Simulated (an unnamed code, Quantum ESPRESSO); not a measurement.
# ScSi3 (Pm-3m): what goes wrong in a phonon run, part 2 of 2

Wanted: the program's answer to mistakes in the inputs for ScSi3 (Pm-3m).

Quantum ESPRESSO 7.5; DFT LDA, scalar-relativistic, plane waves, JTH PAW pseudopotentials.

So far. Step 3 (Linear response at Γ): The acoustic modes at Γ come out as far as 2.9 cm⁻¹ from zero, where they should vanish, a small numerical error. The lowest optical mode is imaginary, 51i cm⁻¹, an instability at this level and on this k mesh.

The structure was built from a prototype and need not be the compound's stable phase.

### 5. Zone-centre response: a cutoff far too low

The response is run on the faulty ground state of the step before.

It starts from a fresh copy of the ground state of step 4.

File ph.in:

```
phonons
&INPUTPH
  prefix       = 'x'
  outdir       = './tmp'
  fildyn       = 'b.dyn'
  tr2_ph       = 1.0d-18
  alpha_mix(1) = 0.4
  nmix_ph      = 8
  niter_ph     = 50
/
0.000000000000 0.000000000000 0.000000000000
```

On the command line:

```sh
OMP_NUM_THREADS=1 mpirun -n 4 ph.x -nk 4 -in ph.in > ph.out
```

Output:

```text
[banners, grids, parts of the stress and lines that vanish by symmetry left out]
[banner, memory and clock lines left out]
Program PHONON v.7.5

     ./tmp/x.save/

     file Sc.upf: wavefunction(s)  4S 3P 0P 3D 0D renormalized
     file Si.upf: wavefunction(s)  0S 0P renormalized

     IMPORTANT: XC functional enforced from input :
     Exchange-correlation= PW
                           (   1   4   0   0   0   0   0)
     Any further DFT definition will be discarded
     Please, verify this is what you really want

     G-vector sticks info

     Check: negative core charge=   -0.000105

     negative rho (up, down):  1.984E-02 0.000E+00
     Reading collected, re-writing distributed wavefunctions in ./tmp/

     Number and degeneracy of irreps per q-point
       N         xq(1)         xq(2)         xq(3)   N irreps
       1   0.000000000   0.000000000   0.000000000       4
        3   3   3   3

     Calculation of q =    0.0000000   0.0000000   0.0000000

     phonons

     bravais-lattice index     =            0
     lattice parameter (alat)  =       7.3638  a.u.
     unit-cell volume          =     399.3094 (a.u.)^3
     number of atoms/cell      =            4
     number of atomic types    =            2
     kinetic-energy cut-off    =      14.0000  Ry
     charge density cut-off    =      70.0000  Ry
     convergence threshold     =      1.0E-18
     beta                      =       0.4000
     number of iterations used =            8
     Exchange-correlation= PW
                           (   1   4   0   0   0   0   0)

     celldm(1)=    7.36382  celldm(2)=    0.00000  celldm(3)=    0.00000
     celldm(4)=    0.00000  celldm(5)=    0.00000  celldm(6)=    0.00000

     crystal axes: (cart. coord. in units of alat)
               a(1) = (  1.0000  0.0000  0.0000 )
               a(2) = (  0.0000  1.0000  0.0000 )
               a(3) = (  0.0000  0.0000  1.0000 )

     reciprocal axes: (cart. coord. in units 2 pi/alat)
               b(1) = (  1.0000  0.0000  0.0000 )
               b(2) = (  0.0000  1.0000  0.0000 )
               b(3) = (  0.0000  0.0000  1.0000 )

     Atoms inside the unit cell:

     Cartesian axes

     site n.  atom      mass           positions (alat units)
        1  Sc     44.9559   tau(    1) = (    0.00000    0.00000    0.00000  )
        2  Si     28.0850   tau(    2) = (    0.00000    0.50000    0.50000  )
        3  Si     28.0850   tau(    3) = (    0.50000    0.00000    0.50000  )
        4  Si     28.0850   tau(    4) = (    0.50000    0.50000    0.00000  )

     Computing dynamical matrix for
                    q = (   0.0000000   0.0000000   0.0000000 )

     49 Sym.Ops. (with q -> -q+G )

     G cutoff =   96.1490  (   3911 G-vectors)     FFT grid: ( 20, 20, 20)
     G cutoff =   76.9192  (   2801 G-vectors)  smooth grid: ( 18, 18, 18)

     number of k points=    56  Marzari-Vanderbilt smearing, width (Ry)=  0.0200
                       cart. coord. in units 2pi/alat
        k(    1) = (   0.0000000   0.0000000   0.0000000), wk =   0.0020000
        k(    2) = (   0.0000000   0.0000000   0.1000000), wk =   0.0120000
        k(    3) = (   0.0000000   0.0000000   0.2000000), wk =   0.0120000
        [... further k-points left out ...]

     PseudoPot. # 1 for Sc read from file:
     ./pseudo/Sc.upf
     Pseudo is Projector augmented-wave + core cor, Zval = 11.0
     Shape of augmentation charge: BESSEL
     Using radial grid of 1021 points,  6 beta functions with:
                l(1) =   0
                l(2) =   0
                l(3) =   1
                l(4) =   1
                l(5) =   2
                l(6) =   2
     Q(r) pseudized with 0 coefficients

     PseudoPot. # 2 for Si read from file:
     ./pseudo/Si.upf
     Pseudo is Projector augmented-wave + core cor, Zval =  4.0
     Shape of augmentation charge: BESSEL
     Using radial grid of  988 points,  4 beta functions with:
                l(1) =   0
                l(2) =   0
                l(3) =   1
                l(4) =   1
     Q(r) pseudized with 0 coefficients

     Mode symmetry, O_h (m-3m)  point group:

     Atomic displacements:
     There are    4 irreducible representations

     Representation     1      3 modes -  To be done

     Representation     2      3 modes -  To be done

     Representation     3      3 modes -  To be done

     Representation     4      3 modes -  To be done

     Alpha used in Ewald sum =   0.7000

     negative rho (up, down):  1.984E-02 0.000E+00

     Representation #   1 modes #   1   2   3

     Self-consistent Calculation
      iter #   1   av.it.:   7.8
      thresh= 1.000E-02 alpha_mix =  0.400 |ddv_scf|^2 =  1.038E-06
      iter #   2   av.it.:  15.5
      thresh= 1.019E-04 alpha_mix =  0.400 |ddv_scf|^2 =  1.300E-08
      iter #   3   av.it.:  15.2
      thresh= 1.140E-05 alpha_mix =  0.400 |ddv_scf|^2 =  4.289E-09
      iter #   4   av.it.:  16.8
      thresh= 6.549E-06 alpha_mix =  0.400 |ddv_scf|^2 =  2.412E-11
      iter #   5   av.it.:  17.5
      thresh= 4.912E-07 alpha_mix =  0.400 |ddv_scf|^2 =  2.187E-12
      iter #   6   av.it.:  17.4
      thresh= 1.479E-07 alpha_mix =  0.400 |ddv_scf|^2 =  2.774E-14
      iter #   7   av.it.:  17.1
      thresh= 1.666E-08 alpha_mix =  0.400 |ddv_scf|^2 =  5.407E-15
      iter #   8   av.it.:  17.1
      thresh= 7.354E-09 alpha_mix =  0.400 |ddv_scf|^2 =  6.921E-17
      iter #   9   av.it.:  17.8
      thresh= 8.319E-10 alpha_mix =  0.400 |ddv_scf|^2 =  6.747E-19

     End of self-consistent calculation

     Convergence has been achieved

     Representation #   2 modes #   4   5   6

     Self-consistent Calculation
      iter #   1   av.it.:   6.0
      thresh= 1.000E-02 alpha_mix =  0.400 |ddv_scf|^2 =  2.313E-07
      iter #   2   av.it.:  15.1
      thresh= 4.810E-05 alpha_mix =  0.400 |ddv_scf|^2 =  1.170E-08
      iter #   3   av.it.:  14.8
      thresh= 1.081E-05 alpha_mix =  0.400 |ddv_scf|^2 =  3.557E-09
      iter #   4   av.it.:  15.6
      thresh= 5.964E-06 alpha_mix =  0.400 |ddv_scf|^2 =  4.153E-11
      iter #   5   av.it.:  16.5
      thresh= 6.444E-07 alpha_mix =  0.400 |ddv_scf|^2 =  8.612E-13
[...]
End of self-consistent calculation

     Convergence has been achieved

     Representation #   3 modes #   7   8   9

     Self-consistent Calculation
[...]
End of self-consistent calculation

     Convergence has been achieved

     Representation #   4 modes #  10  11  12

     Self-consistent Calculation
[...]
iter #   2   av.it.:  15.4
      thresh= 2.046E-05 alpha_mix =  0.400 |ddv_scf|^2 =  1.224E-08
      iter #   3   av.it.:  15.8
      thresh= 1.106E-05 alpha_mix =  0.400 |ddv_scf|^2 =  4.108E-10
      iter #   4   av.it.:  15.5
      thresh= 2.027E-06 alpha_mix =  0.400 |ddv_scf|^2 =  1.201E-12
      iter #   5   av.it.:  14.9
      thresh= 1.096E-07 alpha_mix =  0.400 |ddv_scf|^2 =  3.802E-13
      iter #   6   av.it.:  16.4
      thresh= 6.166E-08 alpha_mix =  0.400 |ddv_scf|^2 =  4.285E-16
      iter #   7   av.it.:  16.1
      thresh= 2.070E-09 alpha_mix =  0.400 |ddv_scf|^2 =  2.260E-17
      iter #   8   av.it.:  15.8
      thresh= 4.754E-10 alpha_mix =  0.400 |ddv_scf|^2 =  8.041E-20

     End of self-consistent calculation

     Convergence has been achieved

     Number of q in the star =    1
     List of q in the star:
          1   0.000000000   0.000000000   0.000000000

     Diagonalizing the dynamical matrix

     q = (    0.000000000   0.000000000   0.000000000 )

 **************************************************************************
     freq (    1) =      -1.791060 [THz] =     -59.743347 [cm-1]
     freq (    2) =      -1.791060 [THz] =     -59.743347 [cm-1]
     freq (    3) =      -1.791060 [THz] =     -59.743347 [cm-1]
     freq (    4) =      -0.347998 [THz] =     -11.607965 [cm-1]
     freq (    5) =      -0.347998 [THz] =     -11.607965 [cm-1]
     freq (    6) =      -0.347998 [THz] =     -11.607965 [cm-1]
     freq (    7) =       7.673117 [THz] =     255.947636 [cm-1]
     freq (    8) =       7.673117 [THz] =     255.947636 [cm-1]
     freq (    9) =       7.673117 [THz] =     255.947636 [cm-1]
     freq (   10) =      10.132011 [THz] =     337.967522 [cm-1]
     freq (   11) =      10.132011 [THz] =     337.967522 [cm-1]
     freq (   12) =      10.132011 [THz] =     337.967522 [cm-1]
 **************************************************************************

     Mode symmetry, O_h (m-3m)  point group:

     freq (   1-   3) =        -59.7  [cm-1]   --> T_1u G_15  G_4- I
     freq (   4-   6) =        -11.6  [cm-1]   --> T_1u G_15  G_4- I
     freq (   7-   9) =        255.9  [cm-1]   --> T_2u G_25  G_5-
     freq (  10-  12) =        338.0  [cm-1]   --> T_1u G_15  G_4- I
```

The program raised no error, yet the settings are not those of a careful run.

The fault: a cutoff far too low; the modes run from -60 to 338 cm⁻¹, where the sound run has -51 to 335 cm⁻¹.

The basis can't describe the potentials; the cutoff belongs at or above the value recommended for the files.

### 6. Zone-centre response: alpha_mix out of range

A fault is put into the input on purpose.

It starts from a fresh copy of the ground state of step 2.

ph.in, as its differences from that of step 5:

```diff
@@ -6,5 +6,4 @@
   tr2_ph       = 1.0d-18
-  alpha_mix(1) = 0.4
+  alpha_mix(1) = 1.5
   nmix_ph      = 8
-  niter_ph     = 50
 /
```

Output:

```text
[banner, memory and clock lines left out]
Program PHONON v.7.5

 %%%%%%%%%%%%%%%%%%%%%%%%%%%%%%%%%%%%%%%%%%%%%%%%%%%%%%%%%%%%%%%%%%%%%%%%%%%%%%
     Error in routine phq_readin (1):
      Wrong alpha_mix
 %%%%%%%%%%%%%%%%%%%%%%%%%%%%%%%%%%%%%%%%%%%%%%%%%%%%%%%%%%%%%%%%%%%%%%%%%%%%%%

     stopping ...
```

Hardware: 4 MPI ranks.

The program refused the input: “Error in routine phq_readin (1)”.

The fault: alpha_mix out of range.

The mixing factor has to lie between 0 and 1.

### 7. What came out

* A cutoff far too low (pw.x): ran to the end; the pressure is -3.522 GPa against 0.016 GPa in the sound run
* A cutoff far too low (ph.x): ran to the end; the modes run from -60 to 338 cm⁻¹, where the sound run has -51 to 335 cm⁻¹
* Alpha_mix out of range (ph.x): refused: Error in routine phq_readin (1)

What this shows: An error message ends the chain for alpha_mix out of range. It runs on without an error for a cutoff far too low; there the results, not the exit status, have to be read.

[Host names and launcher messages were left out of these logs when they were recorded.]

[Logs are printed without paths, hosts, clocks, repeated set-up lines and the standing remarks that a program may print on its own settings, such as how far it seeks lower states.]

[Hosts, paths, dates, database ids (printed as entryN), source tags and the programs' standing remarks are cut or masked in the printed files.]
